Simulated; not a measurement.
# Simulated STM of Ta(100)-(3x1) missing row, part 3 of 3

What would an STM show on Ta(100)-(3x1) missing row at several biases?

Plane-wave DFT, PBE, built-in PAW (the session's first sound run).

So far, work function, upper face (eV): step 2 (relaxing the slab) 3.80.

## (3) Band densities for the images (continued)

Level of this step: plane-wave DFT, PBE, built-in PAW; Tersoff-Hamann images.

Band density in the ca plane at fractional y = 0.000, with atoms of Ta within 0.2 Å of it.

Values in Å⁻³, 13 rows by 16 columns, each cell a mean:
```
0.00 0.00 0.01 0.05 0.13 0.11 0.05 0.09 0.09 0.04 0.12 0.14 0.04 0.00 0.00 0.00
0.00 0.00 0.01 0.02 0.04 0.05 0.04 0.06 0.04 0.04 0.09 0.05 0.01 0.00 0.00 0.00
0.00 0.00 0.01 0.02 0.04 0.04 0.04 0.06 0.04 0.05 0.05 0.02 0.01 0.00 0.00 0.00
0.00 0.00 0.01 0.05 0.12 0.11 0.05 0.10 0.11 0.06 0.03 0.01 0.00 0.00 0.00 0.00
0.00 0.00 0.01 0.07 0.14 0.14 0.05 0.10 0.11 0.05 0.03 0.01 0.00 0.00 0.00 0.00
0.00 0.00 0.01 0.03 0.07 0.06 0.04 0.07 0.06 0.06 0.04 0.02 0.00 0.00 0.00 0.00
0.00 0.00 0.01 0.02 0.03 0.04 0.04 0.05 0.04 0.04 0.07 0.04 0.01 0.00 0.00 0.00
0.00 0.00 0.01 0.04 0.09 0.08 0.05 0.08 0.07 0.04 0.12 0.09 0.03 0.00 0.00 0.00
0.00 0.00 0.01 0.07 0.13 0.14 0.05 0.08 0.09 0.05 0.13 0.16 0.06 0.01 0.00 0.00
0.00 0.00 0.01 0.04 0.10 0.09 0.05 0.07 0.08 0.06 0.10 0.15 0.03 0.00 0.00 0.00
0.00 0.00 0.01 0.02 0.04 0.04 0.04 0.05 0.04 0.04 0.04 0.05 0.02 0.00 0.00 0.00
0.00 0.00 0.01 0.03 0.06 0.06 0.05 0.06 0.05 0.05 0.06 0.11 0.02 0.00 0.00 0.00
0.00 0.00 0.01 0.06 0.13 0.13 0.05 0.08 0.09 0.06 0.14 0.15 0.05 0.01 0.00 0.00
```
Columns run along c (16.0 Å, from fractional 0.17 to 0.84 of the cell), rows up along a (9.9 Å). Atoms in or near the plane, at fractional coordinates: Ta at (0.36, 0.00), Ta at (0.36, 0.33), Ta at (0.36, 0.67), Ta at (0.50, 0.00), Ta at (0.50, 0.34), Ta at (0.50, 0.67), Ta at (0.63, 0.01), Ta at (0.63, 0.32).

By hand: a state at energy E under a flat barrier decays with κ = 0.512 √(barrier in eV) Å⁻¹. For the window at +0.1 V the mean barrier is 3.80 − (+0.05) = 3.75 eV, so κ = 0.99 Å⁻¹ for states at the zone centre; the fit gives 0.94 Å⁻¹. It is smaller, as where the barrier has not reached its full height so near the surface.

Over the biases and setpoints the corrugation runs from 0.92 to 1.9 Å.

## (4) Another functional: hamiltonian.xc = "lda"

This step: plane-wave DFT, LDA, built-in PAW; Tersoff-Hamann images, but for the change named below.

The geometry is kept and the functional is LDA; other changes against the main runs: but for the change named below files.

Contents of input.yaml:

```yaml
crystal:
  lattice:
    - [9.93, 0.0, 0.0]
    - [0.0, 3.31, 0.0]
    - [0.0, 0.0, 23.62]
  atoms:
    - { symbol: Ta, position: [1.7e-09, 0.0, 0.3598645216] }
    - { symbol: Ta, position: [0.3333333317, 0.0, 0.3598645216] }
    - { symbol: Ta, position: [0.6666666667, 0.0, 0.3598645216] }
    - { symbol: Ta, position: [0.1666666667, 0.5, 0.4299322608] }
    - { symbol: Ta, position: [0.5000000017, 0.5, 0.4299322608] }
    - { symbol: Ta, position: [0.8333333317, 0.5, 0.4299322608] }
    - { symbol: Ta, position: [-0.00294659, 0.0, 0.4993408982] }
    - { symbol: Ta, position: [0.3362799233, 0.0, 0.4993408982] }
    - { symbol: Ta, position: [0.6666666667, 0.0, 0.5011236806] }
    - { symbol: Ta, position: [0.1666666667, 0.5, 0.5668248944] }
    - { symbol: Ta, position: [0.5010933649, 0.5, 0.5737338683] }
    - { symbol: Ta, position: [0.8322399684, 0.5, 0.5737338683] }
    - { symbol: Ta, position: [0.0093351094, 0.0, 0.6313992562] }
    - { symbol: Ta, position: [0.3239982239, 0.0, 0.6313992562] }
kpoints:
  mp_grid: { grid: [6, 18, 1] }
hamiltonian:
  xc: lda
scf:
  occupations: { method: fermi_dirac, width: 0.05 }
  convergence: { dr2_threshold: 1.0e-09 }
  n_extra_bands: 28
efield:
  axis: 3
  dipole_correction: true
  ramp_position: 0.97
  ramp_width: 0.06
output:
  band_densities: [{ e_range: [-0.5, 0] }, { e_range: [0, 0.5] }]
  write_potential: true
  write_density: true
  volumetric_format: npy
```

Started as:

```console
$ dft run input.yaml --threads 4 --pin off --max-ram 6144MiB --backend cpu --events-out ev --progress --plain --runs-dir out
```

Numbers of over 12 decimals in the logs are rounded to 6 here.

The log of the run:

```text
[...]
Crystal: 14 atoms, lattice volume = 776.349 Å³
Basis set: ecut = 420 eV, 15221 PW (Γ)
Bands: 119, of which v1, the nominal top of the filled ones, is band 91 counted from 1 (90 counted from 0)
Symmetry: 4 space group operations
[...]
k-points: 40 of 108
[...]
SCF iter   1: F=—  HF=-135543.092653 eV  |F-HF|=—  |Δ(HF+E_count)|=         —  Δρ=7.53e-3  dr2=4.86e0  ethr=1.77e-3  p=-0.023 e·Å  D=-5.46e-3 V/Å  ΔV_dip=0.13 eV  dr2_dipole=7.14e-2  V_vac-E_F(+/−)=4.57/4.44 eV  ⟨swp⟩=10.9  Hψ=23337  notcnv=0  defer=208
[...]
SCF iter  11: F=-135542.811364 eV  HF=-135542.811364 eV  |F-HF|=1.46e-10  |Δ(HF+E_count)|=  6.98e-10  Δρ=1.17e-7  dr2=4.31e-10  ethr=1.00e-12  p=0.033 e·Å  D=7.67e-3 V/Å  ΔV_dip=-0.18 eV  dr2_dipole=1.12e-11  V_vac-E_F(+/−)=4.07/4.25 eV  ⟨swp⟩=17.4  Hψ=18461  notcnv=0
SCF 1 converged in 11 iterations: F = -135542.811364 eV  dr2 = 4.31e-10
[...]
SCF converged after 11 iterations
Free energy (F): -135542.811364 eV
[...]
Internal energy: -135542.690667 eV  (E = F + TS)
E sigma→0 (E₀):  -135542.751015 eV
Entropy (-TS):   -0.120697 eV (-8.621 meV/atom)
Fermi energy:    3.363558 eV
Dipole field:    D = 0.007677 V/Å  (p = 0.032937 e·Å, saw-weighted, corrected)
Work function:   Φ+ = 4.0680 eV   Φ− = 4.2493 eV
[...]
--- Band table (eV; the first three rows and the last of 40) ---
  k-point 0: bands = [... 87 lower, 3.3031, 3.4745, 3.5599, 3.6095, 3.7231, 3.7318, 3.7957, 3.8179, ... 24 higher]
  k-point 1: bands = [... 87 lower, 3.4211, 3.4266, 3.5408, 3.5449, 3.5996, 3.6785, 3.7840, 3.8148, ... 24 higher]
  k-point 2: bands = [... 87 lower, 3.2638, 3.3484, 3.3844, 3.5586, 3.5802, 3.5965, 3.6052, 3.7364, ... 24 higher]
  k-point 39: bands = [... 87 lower, 3.1809, 3.2685, 3.3462, 3.3731, 3.4355, 3.6208, 3.8505, 3.9266, ... 24 higher]
--- Band densities, each state counted as filled ---
  window                                       electrons  max residual (eV)  cut levels
  e_range: [-0.5, 0]                            9.666667             4.3e-6           0
  e_range: [0, 0.5]                             8.796296             1.7e-4           0
```

Elapsed: 2.9 min, on 4 threads of Arm Neoverse V1, shared host; peak memory 4.5 GiB; 12 min of CPU time.

This step gave:

* energy at zero smearing: -135542.7510 eV
* work function, upper face: 4.068 eV
* work function, lower face: 4.249 eV
* dipole along the normal: 0.03294 e·Å
* decay constant at -0.5 V: 1.071 Å⁻¹
* decay constant at +0.5 V: 0.9660 Å⁻¹
* step between the vacuum levels: -0.1813 eV

The work function comes to 4.07 eV, +0.27 eV from the first level.

## (5) Another functional: hamiltonian.xc = "r2scan"

This step: plane-wave DFT, r2SCAN, built-in PAW; Tersoff-Hamann images, but for the change named below.

The geometry is kept and the functional is r2SCAN; other changes against the main runs: but for the change named below files and cutoff 420 → 500.

input.yaml, as its differences from that of step 4:

```diff
@@ -23,3 +23,3 @@
 hamiltonian:
-  xc: lda
+  xc: r2scan
 scf:
```

The log of the run:

```text
[...]
Crystal: 14 atoms, lattice volume = 776.349 Å³
Basis set: ecut = 500 eV, 19583 PW (Γ), exchange–correlation on 300×100×720 points (64 copies of the dense FFT grid, shifted against one another)
Bands: 119, of which v1, the nominal top of the filled ones, is band 91 counted from 1 (90 counted from 0)
Symmetry: 4 space group operations
[...]
k-points: 40 of 108
[...]
SCF iter   1: F=—  HF=-139208.317178 eV  |F-HF|=—  |Δ(HF+E_count)|=         —  Δρ=9.23e-3  dr2=8.22e0  dr2_τ=3.15e-1  ethr=1.77e-3  p=-0.023 e·Å  D=-5.46e-3 V/Å  ΔV_dip=0.13 eV  dr2_dipole=2.85e-1  V_vac-E_F(+/−)=4.32/4.19 eV  ⟨swp⟩=10.6  Hψ=22619  notcnv=0  defer=249
[...]
SCF iter  13: F=-139208.173554 eV  HF=-139208.173554 eV  |F-HF|=1.16e-10  |Δ(HF+E_count)|=  3.49e-10  Δρ=5.36e-8  dr2=5.22e-11  dr2_τ=3.65e-12  ethr=1.00e-12  p=0.056 e·Å  D=1.31e-2 V/Å  ΔV_dip=-0.31 eV  dr2_dipole=5.25e-13  V_vac-E_F(+/−)=3.74/4.05 eV  ⟨swp⟩=2.8  Hψ=8409  notcnv=0
SCF 1 converged in 13 iterations: F = -139208.173554 eV  dr2 = 5.22e-11
[...]
WARN: The input density's exchange-correlation potential varies sharply where the density is thin. Do not read a vacuum level from v_tot or v_xc, or from such a field of the output density. On a cell that repeats whose density bears no net charge and no dipole along the vacuum's axis use v_es (v_loc + v_h of the components); under efield.dipole_correction with no amplitude use v_es + v_field, which holds any external [...]
SCF converged after 13 iterations
Free energy (F): -139208.173554 eV
[...]
Internal energy: -139208.071880 eV  (E = F + TS)
E sigma→0 (E₀):  -139208.122717 eV
Entropy (-TS):   -0.101674 eV (-7.262 meV/atom)
Fermi energy:    3.615931 eV
Dipole field:    D = 0.013085 V/Å  (p = 0.056141 e·Å, saw-weighted, corrected)
Work function:   Φ+ = 3.7432 eV   Φ− = 4.0523 eV
[...]
--- Band table (eV; the first three rows and the last of 40) ---
  k-point 0: bands = [... 87 lower, 3.5328, 3.7813, 3.8577, 3.8762, 3.9889, 4.0392, 4.1517, 4.1630, ... 24 higher]
  k-point 1: bands = [... 87 lower, 3.6864, 3.7215, 3.8401, 3.8574, 3.8695, 3.9732, 4.1036, 4.1496, ... 24 higher]
  k-point 2: bands = [... 87 lower, 3.5499, 3.6201, 3.6413, 3.8579, 3.8890, 3.9291, 3.9335, 4.0248, ... 24 higher]
  k-point 39: bands = [... 87 lower, 3.2963, 3.3831, 3.5435, 3.5797, 3.6205, 3.9596, 4.0075, 4.0299, ... 24 higher]
--- Band densities, each state counted as filled ---
  window                                       electrons  max residual (eV)  cut levels
  e_range: [-0.5, 0]                            8.574074             3.6e-6           0
  e_range: [0, 0.5]                             7.685185             4.0e-4           0
```

It took 5.8 min on 4 threads; peak memory 5.3 GiB; 23 min of CPU time.

This step gave:

- energy at zero smearing: -139208.1227 eV
- work function, upper face: 3.743 eV
- work function, lower face: 4.052 eV
- dipole along the normal: 0.05614 e·Å
- decay constant at -0.5 V: 1.053 Å⁻¹
- decay constant at +0.5 V: 0.9439 Å⁻¹
- step between the vacuum levels: -0.3091 eV

The work function comes to 3.74 eV, -0.05 eV from the first level.

## (6) Varying the input

This step: plane-wave DFT, PBE, built-in PAW; Tersoff-Hamann images.

A run with a changed input: it repeats the earlier run that gave the images with kpoints.mp_grid.grid from [6, 18, 1] to [2, 5, 1]; its output block differs too.

input.yaml, as its differences from that of step 5:

```diff
@@ -21,5 +21,5 @@
 kpoints:
-  mp_grid: { grid: [6, 18, 1] }
+  mp_grid: { grid: [2, 5, 1] }
 hamiltonian:
-  xc: r2scan
+  xc: pbe
 scf:
```

The log of the run:

```text
[...]
Crystal: 14 atoms, lattice volume = 776.349 Å³
Basis set: ecut = 420 eV, 15221 PW (Γ)
Bands: 119, of which v1, the nominal top of the filled ones, is band 91 counted from 1 (90 counted from 0)
Symmetry: 4 space group operations
[...]
k-points: 6 of 10
[...]
SCF iter   1: F=—  HF=-139040.374706 eV  |F-HF|=—  |Δ(HF+E_count)|=         —  Δρ=7.43e-3  dr2=4.84e0  ethr=1.77e-3  p=-0.023 e·Å  D=-5.46e-3 V/Å  ΔV_dip=0.13 eV  dr2_dipole=5.48e-2  V_vac-E_F(+/−)=4.19/4.06 eV  ⟨swp⟩=11.0  Hψ=3418  notcnv=0  defer=32
[...]
SCF iter  12: F=-139040.120193 eV  HF=-139040.120193 eV  |F-HF|=2.91e-11  |Δ(HF+E_count)|=   1.63e-9  Δρ=9.87e-8  dr2=1.88e-10  ethr=1.00e-12  p=0.042 e·Å  D=9.76e-3 V/Å  ΔV_dip=-0.23 eV  dr2_dipole=1.29e-11  V_vac-E_F(+/−)=3.78/4.02 eV  ⟨swp⟩=15.8  Hψ=2824  notcnv=0
SCF 1 converged in 12 iterations: F = -139040.120193 eV  dr2 = 1.88e-10
[...]
SCF converged after 12 iterations
Free energy (F): -139040.120193 eV
[...]
Internal energy: -139039.982818 eV  (E = F + TS)
E sigma→0 (E₀):  -139040.051506 eV
Entropy (-TS):   -0.137375 eV (-9.812 meV/atom)
Fermi energy:    3.658736 eV
Dipole field:    D = 0.009762 V/Å  (p = 0.041881 e·Å, saw-weighted, corrected)
Work function:   Φ+ = 3.7847 eV   Φ− = 4.0153 eV
[...]
--- Band table (eV; the first three rows and the last of 6) ---
  k-point 0: bands = [... 87 lower, 3.5962, 3.7528, 3.8657, 3.8716, 4.0185, 4.0241, 4.1465, 4.1630, ... 24 higher]
  k-point 1: bands = [... 87 lower, 3.2086, 3.2582, 3.5815, 3.6224, 3.6470, 3.7111, 3.8565, 4.0605, ... 24 higher]
  k-point 2: bands = [... 87 lower, 3.1028, 3.1618, 3.3002, 3.3020, 3.4108, 3.8826, 4.0888, 4.1148, ... 24 higher]
  k-point 5: bands = [... 87 lower, 3.1891, 3.2120, 3.4369, 3.4517, 3.6575, 3.7343, 3.8245, 4.0626, ... 24 higher]
--- Band densities, each state counted as filled ---
  window                                       electrons  max residual (eV)  cut levels
  e_range: [-0.5, 0]                            9.200000             2.5e-6           0
  e_range: [0, 0.5]                             8.600000             1.9e-5           0
```

The job ended after 26 s (4 threads; peak memory 2 GiB; 1.7 min of CPU time).

```csv
quantity,this run,earlier run,difference
"work function, upper face (eV)",3.785,3.798,-0.013
"work function, lower face (eV)",4.015,4.019,-0.0040
dipole along the normal (e·Å),0.04188,0.04029,0.0016
decay constant at -0.5 V (Å⁻¹),1.034,1.022,0.012
decay constant at +0.5 V (Å⁻¹),0.9309,0.9187,0.012
```

What moves beyond 0.01 in its unit (for the dipole 0.5 % and 5e-5 e·Å): dipole along the normal (+0.00159 e·Å), work function, upper face (-0.0128 eV), decay constant at +0.5 V (+0.0122 Å⁻¹) and decay constant at -0.5 V (+0.0116 Å⁻¹).

The change shows in the results, which are not taken further.

## (7) Varying the input

Another changed input: it repeats the earlier run that gave the images with kpoints.mp_grid.shift to [0.5, 0.5, 0.0] and scf.convergence.dr2_threshold from 1e-09 to 1e-05; its output block differs too.

input.yaml, as its differences from that of step 6:

```diff
@@ -21,3 +21,3 @@
 kpoints:
-  mp_grid: { grid: [2, 5, 1] }
+  mp_grid: { grid: [6, 18, 1], shift: [0.5, 0.5, 0.0] }
 hamiltonian:
@@ -26,3 +26,3 @@
   occupations: { method: fermi_dirac, width: 0.05 }
-  convergence: { dr2_threshold: 1.0e-09 }
+  convergence: { dr2_threshold: 1.0e-05 }
   n_extra_bands: 28
```

The log of the run:

```text
[...]
Crystal: 14 atoms, lattice volume = 776.349 Å³
Basis set: ecut = 420 eV, 15221 PW (Γ)
Bands: 119, of which v1, the nominal top of the filled ones, is band 91 counted from 1 (90 counted from 0)
Symmetry: 4 space group operations
[...]
k-points: 27 of 108
[...]
SCF iter   1: F=—  HF=-139040.357347 eV  |F-HF|=—  |Δ(HF+E_count)|=         —  Δρ=6.92e-3  dr2=4.15e0  ethr=1.77e-3  p=-0.023 e·Å  D=-5.46e-3 V/Å  ΔV_dip=0.13 eV  dr2_dipole=7.19e-2  V_vac-E_F(+/−)=4.20/4.07 eV  ⟨swp⟩=10.3  Hψ=15274  notcnv=0  defer=191
[...]
SCF iter   7: F=-139040.153810 eV  HF=-139040.153811 eV  |F-HF|=9.15e-7  |Δ(HF+E_count)|=   1.31e-6  Δρ=1.01e-5  dr2=2.59e-6  ethr=5.49e-9  p=0.040 e·Å  D=9.31e-3 V/Å  ΔV_dip=-0.22 eV  dr2_dipole=9.57e-8  V_vac-E_F(+/−)=3.80/4.02 eV  ⟨swp⟩=16.8  Hψ=14145  notcnv=0
SCF 1 converged in 7 iterations: F = -139040.153810 eV  dr2 = 2.59e-6
[...]
SCF converged after 7 iterations
Free energy (F): -139040.153810 eV
[...]
Internal energy: -139040.035749 eV  (E = F + TS)
E sigma→0 (E₀):  -139040.094779 eV
Entropy (-TS):   -0.118061 eV (-8.433 meV/atom)
Fermi energy:    3.650893 eV
Dipole field:    D = 0.009103 V/Å  (p = 0.039053 e·Å, saw-weighted, corrected)
Work function:   Φ+ = 3.7998 eV   Φ− = 4.0148 eV
[...]
--- Band table (eV; the first three rows and the last of 27) ---
  k-point 0: bands = [... 87 lower, 3.6277, 3.7232, 3.8363, 3.8695, 3.9671, 4.0115, 4.1126, 4.1712, ... 24 higher]
  k-point 1: bands = [... 87 lower, 3.6316, 3.7150, 3.7564, 3.8489, 3.8678, 3.9168, 4.0244, 4.0488, ... 24 higher]
  k-point 2: bands = [... 87 lower, 3.4261, 3.5158, 3.6461, 3.7278, 3.8531, 3.8872, 3.9231, 3.9988, ... 24 higher]
  k-point 26: bands = [... 87 lower, 3.3921, 3.4315, 3.5564, 3.5973, 3.7848, 3.9262, 3.9924, 4.1915, ... 24 higher]
--- Band densities, each state counted as filled ---
  window                                       electrons  max residual (eV)  cut levels
  e_range: [-0.5, 0]                            9.481481             3.6e-4           0
  e_range: [0, 0.5]                             8.888889             5.0e-4           0
```

Run time: 2 min. Hardware: 4 threads; peak memory 3.6 GiB.

```csv
quantity,this run,earlier run,difference
"work function, upper face (eV)",3.800,3.798,0.0023
"work function, lower face (eV)",4.015,4.019,-0.0045
dipole along the normal (e·Å),0.03905,0.04029,-0.0012
decay constant at -0.5 V (Å⁻¹),1.024,1.022,0.0013
decay constant at +0.5 V (Å⁻¹),0.9167,0.9187,-0.0020
```

What moves beyond 0.01 in its unit (for the dipole 0.5 % and 5e-5 e·Å): dipole along the normal (-0.00124 e·Å).

The change shows in the results, which are not taken further.

## (8) Results

```yaml
work_function: 3.80 eV
filled_states_sample_bias_minus_0p1_v_setpoint_the_mean_density_at_4_a: corrugation 0.99 Å, highest over Ta
filled_states_sample_bias_minus_0p5_v_setpoint_the_mean_density_at_4_a: corrugation 0.99 Å, highest 1.2 Å off the nearest upper atom (Ta)
filled_states_sample_bias_minus_1_v_setpoint_the_mean_density_at_4_a: corrugation 0.92 Å, highest 1.0 Å off the nearest upper atom (Ta)
empty_states_sample_bias_plus_0p1_v_setpoint_the_mean_density_at_4_a: corrugation 1.7 Å, highest over Ta
empty_states_sample_bias_plus_0p5_v_setpoint_the_mean_density_at_4_a: corrugation 1.9 Å, highest over Ta
empty_states_sample_bias_plus_1_v_setpoint_the_mean_density_at_4_a: corrugation 1.7 Å, highest 1.6 Å off the nearest upper atom (Ta)
```

**Reading.** The bright spots lie over Ta or, by bias and height, over a site between the upper atoms or, by bias and height, over a point to the side of Ta in the filled states and over Ta or, by bias and height, over a site between the upper atoms in the empty states, with corrugations from 0.92 to 1.9 Å. Between 3 and 5 Å the density falls as exp(−2κz) with κ from 0.91 to 1.04 Å⁻¹, so the current drops by a factor of 6.1 to 8.0 per ångström. Windows of 0.1 eV or less hold few states of the mesh, so their images are sensitive to sampling. The Tersoff-Hamann model takes an s-wave tip and leaves out forces between tip and sample. Images nearer than 3 Å are at the edge of what it can describe. The in-plane cell was held at the value typed in, not relaxed. Spin-orbit coupling is left out, which matters for the bands of elements this heavy.

[Logs are printed without paths, hosts, clocks, repeated set-up lines and the standing remarks that a program may print on its own settings, such as how far it seeks lower states.]

[Hosts, paths, dates, database ids (printed as entryN), source tags and the programs' standing remarks are cut or masked in the printed files.]
